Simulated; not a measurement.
# AgAu in the L10 ordering: electron–phonon coupling and resistivity

Question: is the lattice of AgAu in the L10 ordering stable, and if so, what are its coupling constant and resistivity?

Calculated with an electronic-structure code; DFT LDA, scalar-relativistic, plane waves, PAW, in the first sound run; inputs show where later runs differ.

Most raw output is cut from this account.

The structure was built from a prototype and need not be the compound's stable phase.

**1. Set-up**

Symmetry: P4/mmm, No. 123, tetragonal system. The conventional cell has a = 2.889 Å, b = 2.889 Å, c = 4.085 Å, α = 90.00°, β = 90.00°, γ = 90.00°. Ag has 4 Ag at 2.89 Å and 8 Au at 2.89 Å nearest. Nearest to Au lie 4 Au at 2.89 Å and 8 Ag at 2.89 Å. Farther neighbours are not listed.

**2. Relaxation**

The structure is brought to rest under this functional.

Contents of input.yaml:

```yaml
crystal:
  lattice:
    - [2.88853, 0.0, 0.0]
    - [0.0, 2.88853, 0.0]
    - [0.0, 0.0, 4.08503]
  atoms:
    - { symbol: Ag, position: [0.0, 0.0, 0.0] }
    - { symbol: Au, position: [0.5, 0.5, 0.5] }
kpoints:
  mp_grid: { grid: [10, 10, 8] }
hamiltonian:
  xc: lda
scf:
  occupations: { method: gaussian, width: 0.1 }
output:
  forces: true
  stress: true
  eigenvalues: true
  write_density: true
  write_potential: true
  elf: true
  volumetric_format: npy
relax:
  adjacent_minimum: "off"
  f_tol: 0.005
  max_steps: 80
  cell: { stress_tol: 0.05 }
```

On the command line:

```bash
$ dft run input.yaml --threads 4 --pin off --max-ram 8192MiB --backend cpu --events-out ev --progress --plain --runs-dir out
```

It took 10 s on 4 threads of Intel Xeon Platinum 8375C at 2.90GHz (Ice Lake), shared host; peak memory 0.47 GiB.

Step by step:

```csv
step,energy less that of the first step (eV),largest force component (eV/Å),pressure (GPa),volume (Å³)
1,0.0000,0.0000,-6.81,34.08
2,0.0689,0.0000,15.44,30.12
3,-0.0347,0.0000,-1.30,32.76
4,-0.0358,0.0000,0.16,32.47
5,-0.0359,0.0000,0.01,32.50
6,-0.0359,0.0000,-0.07,32.51
7,-0.0360,0.0000,-0.23,32.53
8,-0.0364,0.0000,-0.35,32.55
9,-0.0365,0.0000,-0.41,32.56
10,-0.0366,0.0000,-0.17,32.51
11,-0.0367,0.0000,0.01,32.47
12*,-0.0363,0.0000,0.02,32.47
```

Relaxation steps marked * repeat the geometry before them on a plane-wave basis chosen anew for their cell, so energy and pressure can jump there. Relaxation step 2 was tried and not accepted.

Forces are held to the 16 operations that the run works with; a distortion that breaks them can't arise in this run.

```csv
"conventional cell, symmetrised",before,after,change
a (Å),2.889,2.809,-2.8 %
b (Å),2.889,2.809,-2.8 %
c (Å),4.085,4.115,+0.7 %
volume (Å³/atom),17.04,16.24,-4.7 %
```

Final coordinates:

```cif
data_structure
_symmetry_space_group_name_H-M 'P 1'
_symmetry_Int_Tables_number 1
_cell_length_a 2.8090
_cell_length_b 2.8090
_cell_length_c 4.1153
_cell_angle_alpha 90.000
_cell_angle_beta 90.000
_cell_angle_gamma 90.000
_cell_volume 32.47
loop_
_atom_site_label
_atom_site_type_symbol
_atom_site_fract_x
_atom_site_fract_y
_atom_site_fract_z
_atom_site_occupancy
Ag1 Ag 0.00000 0.00000 0.00000 1
Au2 Au 0.50000 0.50000 0.50000 1
```

Numbers from this step:

```yaml
pressure: 0.01622 GPa
volume_per_atom: 16.24 Å³
metallic_on_mesh: yes
gap_on_the_k_mesh: 0 eV
```

ELF in the ac plane at fractional y = 0.500, with atoms of Au within 0.2 Å of it. It is the smooth field of the valence electrons, not physical close to the nuclei.

Ten even steps from '0' (0.13) to '9' (0.75):
```
000000000000000
000000000000000
000000111100000
000111111111100
111112222221111
111223444432211
111235566553211
112356777765321
112457788775421
112467899876421
112467899876421
112457788775421
112356777765321
111235566553211
111223444432211
111112222221111
000111111111100
000000111100000
000000000000000
000000000000000
000000000000000
```
Columns run along a (2.8 Å), rows up along c (4.1 Å). Atoms in or near the plane, at fractional coordinates: Au at (0.50, 0.50).

Electrostatic potential energy in the ac plane at fractional y = 0.500, with atoms of Au within 0.2 Å of it. With pseudopotentials it is smooth inside the atoms' cores, unlike the true potential.

Ten even steps from '_' (-31 eV) to '@' (23 eV):
```
@@@@@@@@@@@@@@@@@@@@@@@@@@@@@@
@@@@@@@@@@@@@@@@@@@@@@@@@@@@@@
@@@@@@@@@@@@@@@@@@@@@@@@@@@@@@
@@@@@@@@@@@@@@@@@@@@@@@@@@@@@@
@@@@@@@@@@%%%%%%%%%%%%@@@@@@@@
@@@@@@@@%%##**++++**##%%@@@@@@
@@@@@@%%**==::....::==**%%@@@@
@@@@%%**--..________..--**%%@@
@@@@%%++::____________::++%%@@
@@@@##==..____________..==##@@
@@@@##==..____________..==##@@
@@@@%%++::____________::++%%@@
@@@@%%**--..________..--**%%@@
@@@@@@%%**==::....::==**%%@@@@
@@@@@@@@%%##**++++**##%%@@@@@@
@@@@@@@@@@%%%%%%%%%%%%@@@@@@@@
@@@@@@@@@@@@@@@@@@@@@@@@@@@@@@
@@@@@@@@@@@@@@@@@@@@@@@@@@@@@@
@@@@@@@@@@@@@@@@@@@@@@@@@@@@@@
@@@@@@@@@@@@@@@@@@@@@@@@@@@@@@
@@@@@@@@@@@@@@@@@@@@@@@@@@@@@@
```
Columns run along a (2.8 Å; values clipped at the 3rd and 97th percentile), rows up along c (4.1 Å). Atoms in or near the plane, at fractional coordinates: Au at (0.50, 0.50).

Valence density in the ac plane at fractional y = 0.500, with atoms of Au within 0.2 Å of it. It is the smooth field of the valence electrons, not physical close to the nuclei.

Ten even steps from '0' (0 e/Å³) to '9' (14 e/Å³):
```
000000000000000
000000000000000
000000000000000
000000000000000
000000000000000
000000000000000
000001222210000
000012455421000
000024677642000
000135899853100
000135899853100
000024677642000
000012455421000
000001222210000
000000000000000
000000000000000
000000000000000
000000000000000
000000000000000
000000000000000
000000000000000
```
Columns run along a (2.8 Å), rows up along c (4.1 Å). Atoms in or near the plane, at fractional coordinates: Au at (0.50, 0.50).

The largest force is now zero by symmetry and the largest stress component 0.017 GPa.

**3. Tight relaxation**

No force is left; the cell is relaxed once more with another smearing and tight thresholds.

Contents of input.yaml:

```yaml
crystal:
  lattice:
    - [2.8090474696, 0.0, 0.0]
    - [0.0, 2.8090474696, 0.0]
    - [0.0, 0.0, 4.1152976376]
  atoms:
    - { symbol: Ag, position: [0.0, 0.0, 0.0] }
    - { symbol: Au, position: [0.5, 0.5, 0.5] }
kpoints:
  mp_grid: { grid: [10, 10, 8] }
hamiltonian:
  xc: lda
scf:
  occupations: { method: methfessel_paxton, width: 0.2 }
output:
  forces: true
  stress: true
  eigenvalues: true
relax:
  adjacent_minimum: "off"
  f_tol: 0.001
  max_steps: 60
  cell: { stress_tol: 0.01 }
```

Elapsed: 4.8 s, on 4 threads; peak memory 0.46 GiB.

Relaxation path:

```
step  energy less that of the first step (eV)  largest force component (eV/Å)  pressure (GPa)  volume (Å³)
   1                                   0.0000                          0.0000            0.02        32.47
   2                                   0.0000                          0.0000           -0.01        32.48
   3                                   0.0000                          0.0000            0.30        32.42
   4                                   0.0000                          0.0000           -0.02        32.48
   5                                   0.0000                          0.0000            0.00        32.48
   6                                   0.0000                          0.0000            0.00        32.48
```

The log counts 1 steps on a newly chosen plane-wave basis, not all of them marked here; energy and pressure can jump at such steps. Relaxation step 3 was tried and not accepted.

| conventional cell, symmetrised | before | after | change |
| --- | --- | --- | --- |
| a (Å) | 2.809 | 2.813 | +0.2 % |
| b (Å) | 2.809 | 2.813 | +0.2 % |
| c (Å) | 4.115 | 4.103 | -0.3 % |
| volume (Å³/atom) | 16.24 | 16.24 | +0.0 % |

Final coordinates:

```xyz
2
Lattice="2.8133 0.0000 0.0000 0.0000 2.8133 0.0000 0.0000 0.0000 4.1032" Properties=species:S:1:pos:R:3 pbc="T T T"
Ag    0.0000    0.0000    0.0000
Au    1.4067    1.4067    2.0516
```

Numbers from this step:

* pressure: 0.002063 GPa

The largest force is now zero by symmetry and the largest stress component 0.0023 GPa, small enough for phonons.

**4. Phonons by linear response: q 2×2×1, k 6×6×4**

Before any scattering is computed, the phonons show whether the structure is a minimum.

Contents of input.yaml:

```yaml
crystal:
  lattice:
    - [2.8133483324, 0.0, 0.0]
    - [0.0, 2.8133483324, 0.0]
    - [0.0, 0.0, 4.1031509566]
  atoms:
    - { symbol: Ag, position: [0.0, 0.0, 0.0] }
    - { symbol: Au, position: [0.5, 0.5, 0.5] }
kpoints:
  mp_grid: { grid: [6, 6, 4] }
hamiltonian:
  xc: lda
scf:
  occupations: { method: methfessel_paxton, width: 0.2 }
output:
  eigenvalues: true
phonons:
  method: dfpt
  qmesh: [2, 2, 1]
  temperatures: { t_max: 1000, t_step: 50 }
  qpath:
    path:
      - [[0.0, 0.0, 0.0], [0.0, 0.5, 0.0], [0.5, 0.5, 0.0], [0.0, 0.0, 0.0], [0.0, 0.0, 0.5], [0.0, 0.5, 0.5], [0.5, 0.5, 0.5], [0.0, 0.0, 0.5]]
      - [[0.0, 0.5, 0.0], [0.0, 0.5, 0.5]]
      - [[0.5, 0.5, 0.0], [0.5, 0.5, 0.5]]
    npoints: 10
```

The job ended after 8.2 s (4 threads; peak memory 0.55 GiB; 29 s of CPU time).

This step gave:

* zero point energy: 0.04110 eV/cell
* share of imaginary modes in the plain interpolation between solved wavevectors: 0
* highest frequency, solved or plainly interpolated: 177.2 cm⁻¹
* Debye temperature (second moment): 215 K

Solved on the 2×2×1 mesh alone; all other wavevectors are interpolated, and an axis with one point has no dispersion of its own. Phonon branches along the path, in cm⁻¹:

```
    point  branch 1  branch 2  branch 3  branch 4  branch 5  branch 6
        Γ         0         0         0        97        97       174
  halfway        37        45        90       101       137       155
        X        65        72        84       122       142       169
  halfway        89        95       105       122       153       171
        M        93       112       112       122       177       177
  halfway        64        83       103       131       143       145
        Γ         0         0         0        97        97       174
  halfway        35        35        63        91        91       162
        Z        58        58        78        78       104       140
  halfway        62        76        94       108       131       132
        R        65        72        84       122       142       169
  halfway        89       105       122       125       137       165
        A        93       122       133       133       162       162
  halfway        92       106       106       127       128       128
        Z        58        58        78        78       104       140
jump to X        65        72        84       122       142       169
  halfway        65        72        84       122       142       169
        R        65        72        84       122       142       169
jump to M        93       112       112       122       177       177
  halfway        93       121       121       122       171       171
        A        93       122       133       133       162       162
```

Lowest modes at the softest wavevector of the mesh. The modes at q = (0.500, 0.000, 0.000) (shares of kinetic energy by element, %):

```csv
mode,frequency (cm⁻¹),Ag %,Au %
1,64.9,0,100
2,72.5,100,0
3,84.3,0,100
4,122.3,100,0
5,141.5,0,100
6,168.7,100,0
```

Displacements in mode 1 (64.9 cm⁻¹), the largest set to 1, in the home cell:
```
Ag1 0.00 0.00 0.00
Au2 0.00 1.00 0.00
```

Displacements in mode 3 (84.3 cm⁻¹), the largest set to 1, in the home cell:
```
Ag1 0.00 0.00 0.00
Au2 0.00 0.00 1.00
```

Among the solved wavevectors the lowest mode, translations apart, is 64.9 cm⁻¹, so these are real on this k mesh.

**5. Coupling and resistivity: q 2×2×1, k 6×6×4, scattering 8×8×8**

The cheapest meshes give a first estimate and the cost of a run.

Changes to input.yaml since step 4:

```diff
@@ -26 +26,5 @@
     npoints: 10
+  electrical_resistivity:
+    mesh: [8, 8, 8]
+    temperatures: [20.0, 50.0, 77.0, 100.0, 150.0, 200.0, 300.0, 400.0, 600.0, 800.0]
+  electron_occupations: "off"
```

Wall time 24 s (4 threads); peak memory 0.68 GiB.

This step gave:

- resistivity at 300 K: 4.256 μΩ cm, mean of the axes
- coupling constant λ: 0.1571
- density of states at the Fermi level: 0.3157 states/eV a spin and cell
- log mean phonon energy ħω_log: 11.41 meV
- transport coupling constant λ_tr: 0.162, 0.162, 0.1773 (xx, yy, zz)
- Drude plasma energy: 6.323, 6.323, 8.196 eV (xx, yy, zz)
- resistivity times mean free path: 12.69, 12.69, 10.06 × 10⁻¹⁶ Ω m² (xx, yy, zz)
- second-moment phonon energy ħω₂: 12.77 meV, from the broadened α²F curve
- coupling λ by branch: 0.043, 0.0349, 0.03, 0.0205, 0.0165, 0.0122 (branches by rank of frequency)

Resistivity, by row:

```
T (K)  ρ_xx (μΩ cm)     ρ_yy     ρ_zz  ρ by Ziman's lowest order, mean  ρ by relaxation times, mean  within 2 % of the coarser mesh
   20       0.01359  0.01359  0.01049                          0.02279                      0.01806                              no
   50        0.3613   0.3613   0.2674                           0.4197                       0.3504                              no
   77        0.8844   0.8844   0.6233                           0.9336                       0.8146                              no
  100         1.331    1.331   0.9206                            1.368                        1.208                              no
  150         2.257    2.257    1.542                            2.257                        2.029                              no
  200         3.131    3.131    2.127                            3.088                        2.805                              no
  300         4.778    4.778    3.213                            4.649                        4.263                              no
  400         6.356    6.356     4.23                            6.128                        5.654                              no
  600         9.395    9.395    6.153                            8.954                        8.323                              no
  800         12.32    12.32    7.949                            11.68                        10.88                              no
```

Some states were left unconverged by the eigensolver. By its own test the run is not converged in the mesh. λ = 0.157 and 4.26 μΩ cm at 300 K. The run's own test puts 84 % between its two finest meshes on the component of the resistivity at 300 K that moves most, so it is not converged.

**6. Coupling and resistivity: q 2×2×2, k 8×8×6, scattering 12×12×8**

The next rung changes the q mesh, which sets the reach of the force constants and couplings; the k mesh of the density and its response; the scattering mesh, which samples the Fermi surface.

input.yaml, the sections that differ from step 5:

```yaml
kpoints:
  mp_grid: { grid: [8, 8, 6] }
phonons:
  method: dfpt
  qmesh: [2, 2, 2]
  temperatures: { t_max: 1000, t_step: 50 }
  qpath:
    path:
      - [[0.0, 0.0, 0.0], [0.0, 0.5, 0.0], [0.5, 0.5, 0.0], [0.0, 0.0, 0.0], [0.0, 0.0, 0.5], [0.0, 0.5, 0.5], [0.5, 0.5, 0.5], [0.0, 0.0, 0.5]]
      - [[0.0, 0.5, 0.0], [0.0, 0.5, 0.5]]
      - [[0.5, 0.5, 0.0], [0.5, 0.5, 0.5]]
    npoints: 10
  electrical_resistivity:
    mesh: [12, 12, 8]
    temperatures: [20.0, 50.0, 77.0, 100.0, 150.0, 200.0, 300.0, 400.0, 600.0, 800.0]
# crystal, hamiltonian, scf, output: as in step 5
```

It took 59 s on 4 threads; peak memory 0.71 GiB.

This step gave:

- zero point energy: 0.04103 eV/cell
- highest frequency, solved or plainly interpolated: 183.4 cm⁻¹
- Debye temperature (second moment): 217 K
- resistivity at 300 K: 3.43 μΩ cm, mean of the axes
- coupling constant λ: 0.1573
- density of states at the Fermi level: 0.3051 states/eV a spin and cell
- log mean phonon energy ħω_log: 10.81 meV
- transport coupling constant λ_tr: 0.1589, 0.1589, 0.1858 (xx, yy, zz)
- Drude plasma energy: 6.874, 6.874, 8.269 eV (xx, yy, zz)
- resistivity times mean free path: 12.32, 12.32, 9.863 × 10⁻¹⁶ Ω m² (xx, yy, zz)
- second-moment phonon energy ħω₂: 12.6 meV, from the broadened α²F curve
- coupling λ by branch: 0.0463, 0.0301, 0.0296, 0.0231, 0.0151, 0.013 (branches by rank of frequency)

Some states were left unconverged by the eigensolver. By its own test the run is not converged in the mesh. λ = 0.157 and 3.43 μΩ cm at 300 K, against 0.157 and 4.26 in the run with q 2×2×1, k 6×6×4, scattering 8×8×8 (+0.1 % and -19.4 %). The run's own test puts 72 % between its two finest meshes on the component of the resistivity at 300 K that moves most, more than that change. By the run's own test λ moves by 9 % between its two finest scattering meshes.

**7. Tight relaxation (LDA+D3(BJ), PAW)**

The cell is relaxed again with the dispersion correction, whose damping is borrowed from another functional; in a dense metal this tests the correction and need not improve the cell.

This step: DFT LDA+D3(BJ), scalar-relativistic, plane waves, PAW.

Contents of input.yaml:

```yaml
crystal:
  lattice:
    - [2.8090474696, 0.0, 0.0]
    - [0.0, 2.8090474696, 0.0]
    - [0.0, 0.0, 4.1152976376]
  atoms:
    - { symbol: Ag, position: [0.0, 0.0, 0.0] }
    - { symbol: Au, position: [0.5, 0.5, 0.5] }
kpoints:
  mp_grid: { grid: [10, 10, 8] }
hamiltonian:
  xc: lda
  dispersion: d3bj
scf:
  occupations: { method: methfessel_paxton, width: 0.2 }
output:
  forces: true
  stress: true
  eigenvalues: true
relax:
  adjacent_minimum: "off"
  f_tol: 0.001
  max_steps: 60
  cell: { stress_tol: 0.01 }
```

The job ended after 6.8 s (4 threads; peak memory 0.46 GiB).

The steps of the relaxation:

```csv
step,energy less that of the first step (eV),largest force component (eV/Å),pressure (GPa),volume (Å³)
1,0.0000,0.0000,-6.73,32.47
2,0.0404,0.0000,13.26,29.44
3,-0.0274,0.0000,-1.01,31.38
4,-0.0280,0.0000,-0.01,31.22
5,-0.0280,0.0000,0.00,31.21
6,-0.0277,0.0000,0.01,31.21
7,-0.0277,0.0000,0.00,31.21
8,-0.0277,0.0000,0.00,31.21
```

The log counts 2 steps on a newly chosen plane-wave basis, not all of them marked here; energy and pressure can jump at such steps. Relaxation step 2 was tried and not accepted.

| conventional cell, symmetrised | before | after | change |
| --- | --- | --- | --- |
| a (Å) | 2.809 | 2.777 | -1.1 % |
| b (Å) | 2.809 | 2.777 | -1.1 % |
| c (Å) | 4.115 | 4.047 | -1.7 % |
| volume (Å³/atom) | 16.24 | 15.61 | -3.9 % |

Final coordinates:

```xyz
2
Lattice="2.7771 0.0000 0.0000 0.0000 2.7771 0.0000 0.0000 0.0000 4.0471" Properties=species:S:1:pos:R:3 pbc="T T T"
Ag    0.0000    0.0000    0.0000
Au    1.3886    1.3886    2.0236
```

This step gave:

```yaml
pressure: 9.29e-5 GPa
volume_per_atom: 15.61 Å³
```

The largest force is now zero by symmetry and the largest stress component 0.0012 GPa, small enough for phonons.

[end of part 1 of 3]

[Logs are printed without paths, hosts, clocks, repeated set-up lines and the standing remarks that a program may print on its own settings, such as how far it seeks lower states.]

[Hosts, paths, dates, database ids (printed as entryN), source tags and the programs' standing remarks are cut or masked in the printed files.]
